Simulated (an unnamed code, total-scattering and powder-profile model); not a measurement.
## Cell from a noisy scan: Mg2V2Bi

Simulated profile: kinematic lines, pseudo-Voigt shape with a Gaussian part from the instrument and a Lorentzian part 0.9λ/(D cos θ) + 4ε tan θ from the sample; no absorption or asymmetry.

Set-up: Co Kα1+Kα2 X-rays, λ = 1.789 Å (Kα1); 10° to 80° in steps of 0.02°; instrument width H² = U tan²θ + V tan θ + W with U = 0.0283, V = -0.00241, W = 0.00407 deg²; strongest peak 100000 counts, Poisson noise, background 5 % of it at low angle. The phase is pure Mg2V2Bi. A made-up structure: cell and coordinates come from a PBEsol relaxation of a made-up starting structure. Peaks picked from the smoothed scan:

| 2θ (°) | height | FWHM (°) |
| --- | --- | --- |
| 16.963 | 99.9 | 0.391 |
| 26.418 | 36.5 | 0.404 |
| 34.319 | 22.0 | 0.335 |
| 35.643 | 52.6 | 0.834 |
| 36.026 | 52.5 | 0.165 |
| 39.703 | 100.0 | 0.437 |
| 50.607 | 38.2 | 1.182 |
| 51.245 | 31.1 | 0.254 |
| 54.392 | 17.0 | 0.462 |
| 58.588 | 8.3 | 0.492 |
| 63.150 | 12.5 | 0.397 |
| 64.250 | 14.9 | 0.575 |
| 65.047 | 7.2 | 0.245 |
| 68.059 | 14.6 | 0.533 |
| 72.293 | 1.2 | 0.462 |
| 74.911 | 17.7 | 0.895 |
| 77.975 | 4.9 | 0.538 |

Picked widths are read at half the prominence, so those of peaks with close neighbours or at the end of the range are artefacts. Each line has a Kα2 partner, which isn't picked apart here.

Q: What cell do the peaks give, and how far can it be trusted?

On tetragonal axes (1/d² = (h² + k²)/a² + l²/c²) the peaks free of neighbours at other d are 16.963° = 002, 26.418° = 101, 34.319° = 004, 39.703° = 112, 54.392° = 202, 58.588° = 211, 68.059° = 107, 77.975° = 222. Least squares on the picked positions gives a = 4.1360 Å, c = 12.1304 Å, r.m.s. 0.0078° in 2θ. The other picked peaks are weak, overlap or lie at the end of the range, and are left out of the fit. Where Kα1 and Kα2 aren't resolved the maximum lies above the Kα1 position, which biases the cell low.

The simulation used a = 4.1384 Å, c = 12.1375 Å in I4/mmm, with crystallites of 25 nm; 21 lines above 0.2 % of the strongest lie in the range and 17 maxima were picked. The fitted edges miss the true ones by up to 0.0072 Å.

All indices obey h+k+l=2n, so the lattice is body-centred (I). The space group sets no further condition on zones or rows. Absences alone leave I4, I-4, I4/m, I422, I4mm, I-4m2, I-42m and I4/mmm; intensities must choose among them.

Cost of the run (unnamed code, cell relaxation, PBEsol, spin-polarised, Mg2V2Bi, 5 atoms, k-mesh 9×9×9, cutoff 420 eV): 1.8 min of wall time on 4 threads of Intel Xeon 6975P-C (Granite Rapids), shared host.

[A formula made up here can match a known compound.]
